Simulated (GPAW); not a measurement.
```
! title: A Rh chain with one N atom in line: relaxation, then transmission at several levels
! method: GPAW LCAO, PAW setups; Landauer transmission from Green's functions with principal layers (ASE), zero bias (and 2 further levels or steps)
! program: GPAW 26.7.0
! settings of one run: DZP basis, PBE, grid spacing 0.18 Å, smearing width 0.1 eV, energies (-2, 2, 0.025) eV, broadening 0.0001 eV, 1×1×2 SCF mesh, 10 k-points along the leads, period 11.5 Å, temperature 300 K, bias (0.1, 0.2, 0.5, 1, 1.5, 2) V
! cost: 7 runs, 38 min in all on 1 thread of Arm Neoverse V1, shared host (the runs of this entry)
! notes: The leads kept an estimated spacing and the cell its length, so the junction may be under some tension or compression. The geometry comes from the orbital basis, which tends to overbind, and kept the symmetry of the start, so a structure of lower symmetry may lie lower. The run had no spin polarisation, so a magnetic state, which chains and small molecules with open shells often have, wasn’t tested. The currents use the zero-bias T(E) throughout, which holds only while the bias is small against the distance to the nearest feature.
! conductance: 2.87 G₀
! transmission at the Fermi level, mean of the spins: 2.87
CELL_PARAMETERS angstrom
9.00000 0.00000 0.00000
0.00000 9.00000 0.00000
0.00000 0.00000 37.98320
ATOMIC_POSITIONS crystal
Rh 0.50000 0.50000 0.03028
Rh 0.50000 0.50000 0.09083
Rh 0.50000 0.50000 0.15138
Rh 0.50000 0.50000 0.21194
Rh 0.50000 0.50000 0.27249
Rh 0.50000 0.50000 0.33304
Rh 0.50000 0.50000 0.39360
Rh 0.50000 0.50000 0.45441
N 0.50000 0.50000 0.50000
Rh 0.50000 0.50000 0.54559
Rh 0.50000 0.50000 0.60640
Rh 0.50000 0.50000 0.66696
Rh 0.50000 0.50000 0.72751
Rh 0.50000 0.50000 0.78806
Rh 0.50000 0.50000 0.84862
Rh 0.50000 0.50000 0.90917
Rh 0.50000 0.50000 0.96972
```

[Logs are printed without paths, hosts, clocks, repeated set-up lines and the standing remarks that a program may print on its own settings, such as how far it seeks lower states.]

[Hosts, paths, dates, database ids (printed as entryN), source tags and the programs' standing remarks are cut or masked in the printed files.]
